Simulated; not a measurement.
The system is Au-Al-Au stack of (111) layers.

The cell holds 3 atoms: 2 Au and 1 Al. Its edges and angles: a = 2.957 Å, b = 2.957 Å, c = 33.153 Å, α = 90.0°, β = 90.0°, γ = 120.0°. Vacuum lies along c.

```xyz
3
Lattice="2.9570 0.0000 0.0000 -1.4785 2.5609 0.0000 0.0000 0.0000 33.1531" Properties=species:S:1:pos:R:3
Au    0.0000    0.0000    5.9172
Al    0.0000    1.7073    7.8383
Au    1.4785    0.8536    9.7593
```

Level of theory: DFT LDA, scalar-relativistic, plane waves, PAW. Settings: cutoff 420 eV, 9×9×1 k-mesh, Methfessel-Paxton occupations, smearing width 0.2 eV, 12×12×1 scattering mesh, 3×3×1 q-mesh. Values taken over the cell's volume include its vacuum. The resistivity is not converged: the component that moves most changes by 20 % between the two finest meshes at 300 K. No spin–orbit coupling, which matters for Au. The structure is a hand-built model.

The cell's resistivity over its height.

Question: Give the sheet resistance against temperature at this level of theory.

Above the Debye range the phonon population grows as T, and so does the scattering: the resistivity is close to linear in T. The sheet resistance, along x is 134 Ω/square at 300 K.

Table of sheet resistance, along x by temperature:

```csv
temperature (K),"sheet resistance, along x (Ω/square)"
20,2.15
50,14.6
77,26.9
100,37.7
150,61.8
200,86.0
300,134
400,181
600,277
800,376
```

The run (DFPT phonons and electron-phonon coupling, LDA, AlAu2, 3 atoms, k-mesh 9×9×1, cutoff 420 eV, q-mesh 3×3×1, dense mesh 12×12×1) took 2.9 min on 4 threads of Arm Neoverse V1, shared host.

[Logs are printed without paths, hosts, clocks, repeated set-up lines and the standing remarks that a program may print on its own settings, such as how far it seeks lower states.]

[Hosts, paths, dates, database ids (printed as entryN), source tags and the programs' standing remarks are cut or masked in the printed files.]
